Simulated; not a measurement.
Computed results, one entry a study.

## BN (model cell, started as CsCl type): the cell at rest

It takes space group Pm-3m (No. 221, cubic). The conventional cell has a = 2.300 Å, b = 2.300 Å, c = 2.300 Å, α = 90.00°, β = 90.00°, γ = 90.00°. B has 8 N at 1.99 Å nearest. Nearest to N lie 8 B at 1.99 Å. Farther neighbours and most contacts between anions are not listed.

```
B N
1.0
     2.30024    0.00000    0.00000
     0.00000    2.30024    0.00000
     0.00000    0.00000    2.30024
B N
1 1
Direct
  0.00000 0.00000 0.00000
  0.50000 0.50000 0.50000
```

| Item | Value |
| --- | --- |
| method | DFT PBEsol, scalar-relativistic, plane waves, PAW; PAW set soft_1 |
| program | unnamed code |
| settings of one run | cutoff 420 eV, 20×20×20 k-mesh, Methfessel-Paxton occupations, smearing width 0.2 eV, PAW set soft 1 |
| cost | 4 runs, 4.6 s in all on 4 threads of Intel Xeon Platinum 8375C at 2.90GHz (Ice Lake), shared host (the runs of this entry) |
| notes | The structure was built from a prototype and need not be the compound’s stable phase. The PAW files were made for PBE and serve the other functionals too. The starting cell was built on a prototype and not taken from a measurement, so the phase need not exist. |
| space group after relaxation (within 0.01 Å) | Pm-3m |
| lattice constant a | 2.300 Å |
| lattice constant b | 2.300 Å |
| lattice constant c | 2.300 Å |
| volume per atom | 6.09 Å³ |

The forces vanish by symmetry and the pressure is 0.001 GPa, within the tolerances set. The cell now holds 6.09 Å³/atom. The relaxation keeps the symmetry of its start, so it says nothing on stability against lower symmetry.

[Logs are printed without paths, hosts, clocks, repeated set-up lines and the standing remarks that a program may print on its own settings, such as how far it seeks lower states.]

[Hosts, paths, dates, database ids (printed as entryN), source tags and the programs' standing remarks are cut or masked in the printed files.]
